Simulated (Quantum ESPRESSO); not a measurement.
# Grüneisen parameters and expansion of PN (hypothetical, Fm-3m), part 2 of 6

Wanted: mode Grüneisen parameters of PN (hypothetical) and a free-energy fit over volumes. The crystal structure is hypothetical: it was made by swapping elements on a known structure type.

Quantum ESPRESSO 7.5; DFT PBE, scalar-relativistic, plane waves, GBRV ultrasoft pseudopotentials.

So far. Step 2 (Probe on a coarse mesh): The start is under -14 GPa at this level and looks like a metal on this mesh.

## Step 3: Finding the static equilibrium

The vibrations must be taken about the equilibrium of this functional, not about the starting cell, so the structure is relaxed.

The input, relax.in:

```
 &control
    calculation='vc-relax',
    prefix='x',
    outdir='./tmp',
    pseudo_dir='./pseudo',
    tprnfor=.true.,
    tstress=.true.,
    forc_conv_thr=2.0d-05,
    etot_conv_thr=1.0d-07,
    nstep=40,
 /
 &system
    ibrav=0,
    nat=2,
    ntyp=2,
    ecutwfc=45.0,
    ecutrho=270.0,
    occupations='smearing',
    smearing='mv',
    degauss=0.02,
 /
 &electrons
    conv_thr=1.0d-11,
    mixing_beta=0.7,
    electron_maxstep=100,
 /
 &ions
 /
 &cell
    press_conv_thr=0.1,
 /
ATOMIC_SPECIES
 P      30.9738  P.upf
 N      14.0070  N.upf
CELL_PARAMETERS angstrom
     1.535200000    0.886350000    2.755270000
    -1.535200000    0.886350000    2.755270000
     0.000000000   -1.772700000    2.755270000
ATOMIC_POSITIONS crystal
 P      0.500000000   0.500000000   0.500000000
 N      0.000000000   0.000000000   0.000000000
K_POINTS automatic
 15 15 15 0 0 0
```

Run with:

```sh
$ OMP_NUM_THREADS=1 mpirun -n 8 pw.x -nk 8 -in relax.in > relax.out
```

Output:

```text
[banner, memory and clock lines left out]
Program PWSCF v.7.5

     Message from routine setup:
     using ibrav=0 with symmetry is DISCOURAGED, use correct ibrav instead

     G-vector sticks info

     bravais-lattice index     =            0
     lattice parameter (alat)  =       6.1913  a.u.
     unit-cell volume          =     151.8037 (a.u.)^3
     number of atoms/cell      =            2
     number of atomic types    =            2
     number of electrons       =        10.00
     number of Kohn-Sham states=            9
     kinetic-energy cutoff     =      45.0000  Ry
     charge density cutoff     =     270.0000  Ry
     scf convergence threshold =      1.0E-11
     mixing beta               =       0.7000
     number of iterations used =            8  plain     mixing
     energy convergence thresh.=      1.0E-07
     force convergence thresh. =      2.0E-05
     press convergence thresh. =      1.0E-01
     Exchange-correlation= SLA  PW   PBE  PBE
                           (   1   4   3   4   0   0   0)
     nstep                     =           40

     celldm(1)=   6.191260  celldm(2)=   0.000000  celldm(3)=   0.000000
     celldm(4)=   0.000000  celldm(5)=   0.000000  celldm(6)=   0.000000

     crystal axes: (cart. coord. in units of alat)
               a(1) = (   0.468581   0.270536   0.840977 )
               a(2) = (  -0.468581   0.270536   0.840977 )
               a(3) = (   0.000000  -0.541072   0.840977 )

     reciprocal axes: (cart. coord. in units 2 pi/alat)
               b(1) = (  1.067051  0.616061  0.396364 )
               b(2) = ( -1.067051  0.616061  0.396364 )
               b(3) = ( -0.000000 -1.232122  0.396364 )

     PseudoPot. # 1 for P  read from file:
     ./pseudo/P.upf
     Pseudo is Ultrasoft + core correction, Zval =  5.0
     Using radial grid of  903 points,  6 beta functions with:
                l(1) =   0
                l(2) =   0
                l(3) =   1
                l(4) =   1
                l(5) =   2
                l(6) =   2
     Q(r) pseudized with  8 coefficients,  rinner =    1.300   1.300   1.300
                                                       1.300   1.300

     PseudoPot. # 2 for N  read from file:
     ./pseudo/N.upf
     Pseudo is Ultrasoft + core correction, Zval =  5.0
     Using radial grid of  729 points,  4 beta functions with:
                l(1) =   0
                l(2) =   0
                l(3) =   1
                l(4) =   1
     Q(r) pseudized with  8 coefficients,  rinner =    0.900   0.900   0.900

     atomic species   valence    mass     pseudopotential
     P                 5.00    30.97380     P ( 1.00)
     N                 5.00    14.00700     N ( 1.00)

      4 Sym. Ops., with inversion, found

   Cartesian axes

     site n.     atom                  positions (alat units)
         1        P      tau(   1) = (   0.0000000   0.0000000   1.2614652  )
         2        N      tau(   2) = (   0.0000000   0.0000000   0.0000000  )

     number of k points=   904  Marzari-Vanderbilt smearing, width (Ry)=  0.0200

     Number of k-points >= 100: set verbosity='high' to print them.

     Dense  grid:    11379 G-vectors     FFT dimensions: (  36,  36,  36)

     Smooth grid:     6209 G-vectors     FFT dimensions: (  27,  27,  27)

     Initial potential from superposition of free atoms

     starting charge       9.9998, renormalised to      10.0000
     Starting wfcs are    8 randomized atomic wfcs +    1 random wfcs

     per-process dynamical memory:    31.3 Mb

     Self-consistent Calculation

     iteration #  1     ecut=    45.00 Ry     beta= 0.70
     Davidson diagonalization with overlap
     ethr =  1.00E-02,  avg # of iterations =  4.9

     total energy              =     -35.29861560 Ry
     estimated scf accuracy    <       0.33168853 Ry

     iteration #  2     ecut=    45.00 Ry     beta= 0.70
     Davidson diagonalization with overlap
     ethr =  3.32E-03,  avg # of iterations =  2.0

     total energy              =     -35.29506742 Ry
     estimated scf accuracy    <       1.15515660 Ry

     iteration #  3     ecut=    45.00 Ry     beta= 0.70
     Davidson diagonalization with overlap
     ethr =  3.32E-03,  avg # of iterations =  2.0

     total energy              =     -35.48047798 Ry
     estimated scf accuracy    <       0.00209553 Ry

     iteration #  4     ecut=    45.00 Ry     beta= 0.70
     Davidson diagonalization with overlap
     ethr =  2.10E-05,  avg # of iterations =  3.2

     total energy              =     -35.48118975 Ry
     estimated scf accuracy    <       0.00031377 Ry

     iteration #  5     ecut=    45.00 Ry     beta= 0.70
     Davidson diagonalization with overlap
     ethr =  3.14E-06,  avg # of iterations =  2.5

     total energy              =     -35.48125404 Ry
     estimated scf accuracy    <       0.00001214 Ry

     iteration #  6     ecut=    45.00 Ry     beta= 0.70
     Davidson diagonalization with overlap
     ethr =  1.21E-07,  avg # of iterations =  5.1

     total energy              =     -35.48127874 Ry
     estimated scf accuracy    <       0.00000130 Ry

     iteration #  7     ecut=    45.00 Ry     beta= 0.70
     Davidson diagonalization with overlap
     ethr =  1.30E-08,  avg # of iterations =  3.3

     total energy              =     -35.48127926 Ry
     estimated scf accuracy    <       0.00000008 Ry

     iteration #  8     ecut=    45.00 Ry     beta= 0.70
     Davidson diagonalization with overlap
     ethr =  8.40E-10,  avg # of iterations =  3.0

     total energy              =     -35.48127931 Ry
     estimated scf accuracy    <          1.5E-09 Ry

     iteration #  9     ecut=    45.00 Ry     beta= 0.70
     Davidson diagonalization with overlap
     ethr =  1.52E-11,  avg # of iterations =  3.9

     total energy              =     -35.48127931 Ry
     estimated scf accuracy    <          8.8E-11 Ry

     iteration # 10     ecut=    45.00 Ry     beta= 0.70
     Davidson diagonalization with overlap
     ethr =  8.78E-13,  avg # of iterations =  3.3

     total energy              =     -35.48127931 Ry
     estimated scf accuracy    <          2.4E-11 Ry

     iteration # 11     ecut=    45.00 Ry     beta= 0.70
     Davidson diagonalization with overlap
     ethr =  2.43E-13,  avg # of iterations =  1.9

     End of self-consistent calculation

     Number of k-points >= 100: set verbosity='high' to print the bands.

     the Fermi energy is    10.2507 ev

!    total energy              =     -35.48127931 Ry
     estimated scf accuracy    <          6.1E-13 Ry
     smearing contrib. (-TS)   =      -0.00008969 Ry
[...]
1.538485450   0.888244952   2.511688189
  -1.538485450   0.888244952   2.511688189
  -0.000000000  -1.776489826   2.511688143

ATOMIC_POSITIONS (crystal)
P                0.5000000000        0.5000000000        0.5000000000
N                0.0000000000        0.0000000000        0.0000000000
End final coordinates

     Writing config-only to output data dir ./tmp/x.save/ :
     XML data file

     Final scf calculation at the relaxed structure.
     The G-vectors are recalculated for the final unit cell
     Results may differ from those at the preceding step.

     G-vector sticks info

     bravais-lattice index     =            0
     lattice parameter (alat)  =       6.1913  a.u.
     unit-cell volume          =     138.9760 (a.u.)^3
     number of atoms/cell      =            2
     number of atomic types    =            2
     number of electrons       =        10.00
     number of Kohn-Sham states=            9
     kinetic-energy cutoff     =      45.0000  Ry
     charge density cutoff     =     270.0000  Ry
     scf convergence threshold =      1.0E-13
     mixing beta               =       0.7000
     number of iterations used =            8  plain     mixing
     press convergence thresh. =      1.0E-01
     Exchange-correlation= SLA  PW   PBE  PBE
                           (   1   4   3   4   0   0   0)

     celldm(1)=   6.191260  celldm(2)=   0.000000  celldm(3)=   0.000000
     celldm(4)=   0.000000  celldm(5)=   0.000000  celldm(6)=   0.000000

     crystal axes: (cart. coord. in units of alat)
               a(1) = (   0.469584   0.271114   0.766630 )
               a(2) = (  -0.469584   0.271114   0.766630 )
               a(3) = (  -0.000000  -0.542229   0.766630 )

     reciprocal axes: (cart. coord. in units 2 pi/alat)
               b(1) = (  1.064772  0.614747  0.434804 )
               b(2) = ( -1.064772  0.614747  0.434804 )
               b(3) = ( -0.000000 -1.229493  0.434804 )

     PseudoPot. # 1 for P  read from file:
     ./pseudo/P.upf
     Pseudo is Ultrasoft + core correction, Zval =  5.0
     Using radial grid of  903 points,  6 beta functions with:
                l(1) =   0
                l(2) =   0
                l(3) =   1
                l(4) =   1
                l(5) =   2
                l(6) =   2
     Q(r) pseudized with  8 coefficients,  rinner =    1.300   1.300   1.300
                                                       1.300   1.300

     PseudoPot. # 2 for N  read from file:
     ./pseudo/N.upf
     Pseudo is Ultrasoft + core correction, Zval =  5.0
     Using radial grid of  729 points,  4 beta functions with:
                l(1) =   0
                l(2) =   0
                l(3) =   1
                l(4) =   1
     Q(r) pseudized with  8 coefficients,  rinner =    0.900   0.900   0.900

     atomic species   valence    mass     pseudopotential
     P                 5.00    30.97380     P ( 1.00)
     N                 5.00    14.00700     N ( 1.00)

      4 Sym. Ops., with inversion, found

   Cartesian axes

     site n.     atom                  positions (alat units)
         1        P      tau(   1) = (  -0.0000000   0.0000000   1.1499444  )
         2        N      tau(   2) = (   0.0000000   0.0000000   0.0000000  )

     number of k points=   904  Marzari-Vanderbilt smearing, width (Ry)=  0.0200

     Number of k-points >= 100: set verbosity='high' to print them.

     Dense  grid:    10417 G-vectors     FFT dimensions: (  32,  32,  32)

     Smooth grid:     5769 G-vectors     FFT dimensions: (  25,  25,  25)

     Initial potential from superposition of free atoms

     starting charge       9.9998, renormalised to      10.0000
     Starting wfcs are    8 randomized atomic wfcs +    1 random wfcs

     per-process dynamical memory:    37.5 Mb

     Self-consistent Calculation

[...]
c_bands:  1 eigenvalues not converged
     c_bands:  1 eigenvalues not converged
     c_bands:  1 eigenvalues not converged
     c_bands:  1 eigenvalues not converged
     c_bands:  1 eigenvalues not converged
     c_bands:  1 eigenvalues not converged
     c_bands:  1 eigenvalues not converged
     c_bands:  1 eigenvalues not converged
     c_bands:  1 eigenvalues not converged
     c_bands:  1 eigenvalues not converged
[...]
total energy              =     -35.49230201 Ry
[...]
iteration #  5     ecut=    45.00 Ry     beta= 0.70
     Davidson diagonalization with overlap
     ethr =  1.81E-06,  avg # of iterations =  1.4

     total energy              =     -35.49231856 Ry
     estimated scf accuracy    <       0.00001368 Ry

     iteration #  6     ecut=    45.00 Ry     beta= 0.70
     Davidson diagonalization with overlap
     ethr =  1.37E-07,  avg # of iterations =  2.0

     total energy              =     -35.49232168 Ry
     estimated scf accuracy    <       0.00000029 Ry

     iteration #  7     ecut=    45.00 Ry     beta= 0.70
     Davidson diagonalization with overlap
     ethr =  2.93E-09,  avg # of iterations =  5.2

     total energy              =     -35.49232198 Ry
     estimated scf accuracy    <       0.00000008 Ry

     iteration #  8     ecut=    45.00 Ry     beta= 0.70
     Davidson diagonalization with overlap
     ethr =  7.93E-10,  avg # of iterations =  1.9

     total energy              =     -35.49232199 Ry
     estimated scf accuracy    <          4.3E-11 Ry

     iteration #  9     ecut=    45.00 Ry     beta= 0.70
     Davidson diagonalization with overlap
     c_bands:  1 eigenvalues not converged
     c_bands:  2 eigenvalues not converged
     c_bands:  3 eigenvalues not converged
     c_bands:  1 eigenvalues not converged
     c_bands:  3 eigenvalues not converged
     c_bands:  1 eigenvalues not converged
     c_bands:  4 eigenvalues not converged
     ethr =  4.31E-13,  avg # of iterations =  8.5

     total energy              =     -35.49232200 Ry
     estimated scf accuracy    <          1.1E-10 Ry

     iteration # 10     ecut=    45.00 Ry     beta= 0.70
     Davidson diagonalization with overlap
     ethr =  4.31E-13,  avg # of iterations =  2.3

     total energy              =     -35.49232200 Ry
     estimated scf accuracy    <          3.8E-13 Ry

     iteration # 11     ecut=    45.00 Ry     beta= 0.70
     Davidson diagonalization with overlap
     ethr =  1.00E-13,  avg # of iterations =  1.6

     total energy              =     -35.49232200 Ry
     estimated scf accuracy    <          1.5E-13 Ry

     iteration # 12     ecut=    45.00 Ry     beta= 0.70
     Davidson diagonalization with overlap
     ethr =  1.00E-13,  avg # of iterations =  1.0

     End of self-consistent calculation

     Number of k-points >= 100: set verbosity='high' to print the bands.

     the Fermi energy is    12.1510 ev

!    total energy              =     -35.49232200 Ry
     estimated scf accuracy    <          3.7E-15 Ry
     smearing contrib. (-TS)   =       0.00003142 Ry
     internal energy E=F+TS    =     -35.49235342 Ry

     The total energy is F=E-TS. E is the sum of the following terms:
     one-electron contribution =       6.42830759 Ry
     hartree contribution      =       3.74349365 Ry
     xc contribution           =     -11.15733159 Ry
     ewald contribution        =     -34.50682307 Ry

     convergence has been achieved in  12 iterations

     Forces acting on atoms (cartesian axes, Ry/au):

     atom    1 type  1   force =     0.00000000    0.00000000    0.00000000
     atom    2 type  2   force =     0.00000000    0.00000000    0.00000000

     Total force =     0.000000     Total SCF correction =     0.000000

     Computing stress (Cartesian axis) and pressure

          total   stress  (Ry/bohr**3)                   (kbar)     P=        0.40
   0.00000192  -0.00000000  -0.00000000            0.28       -0.00       -0.00
   0.00000000   0.00000192  -0.00000000            0.00        0.28       -0.00
   0.00000000  -0.00000000   0.00000435            0.00       -0.00        0.64

     XML data file, charge density, pseudopotentials, collected wavefunctions
```

It took 2.4 min on 8 MPI ranks of Intel Xeon at 2.70GHz, shared host; 19 min of CPU time.

Step by step:

```tsv
step	energy less that of the first step (eV)	largest force (eV/Å)	volume (Å³)
1	0.0000	0.0000	22.49
2	-0.1193	0.0000	20.87
3	-0.1368	0.0000	20.28
4	-0.1441	0.0000	20.33
5	-0.1503	0.0000	20.49
6	-0.1511	0.0000	20.60
7	-0.1511	0.0000	20.59
8	-0.1511	0.0000	20.59
9	-0.1502	0.0000	20.59
```

```tsv
cell as run	before	after	change
a (Å)	3.276	3.076	-6.1 %
b (Å)	3.276	3.076	-6.1 %
c (Å)	3.276	3.076	-6.1 %
α (°)	55.88	60.01	+7.4 %
β (°)	55.88	60.01	+7.4 %
γ (°)	55.88	60.01	+7.4 %
volume (Å³/atom)	11.25	10.30	-8.5 %
```

Final coordinates:

```
P N
1.0
     1.53849    0.88824    2.51169
    -1.53849    0.88824    2.51169
     0.00000   -1.77649    2.51169
P N
1 1
Cartesian
  0.0000 0.0000 3.7675
  0.0000 0.0000 0.0000
```

Numbers from this step:

```
volume per atom : 10.30 Å³
pressure        : 0.04 GPa
```

After the last step pw.x solved the final cell once more on a basis chosen for it, which moves the energy without moving the atoms.

(Continued in part 3 of 6.)

[Logs are printed without paths, hosts, clocks, repeated set-up lines and the standing remarks that a program may print on its own settings, such as how far it seeks lower states.]

[Hosts, paths, dates, database ids (printed as entryN), source tags and the programs' standing remarks are cut or masked in the printed files.]

[A step with changed settings may run another functional than the one named; its input shows which.]

[Of the runs on displaced cells, only some may be shown.]
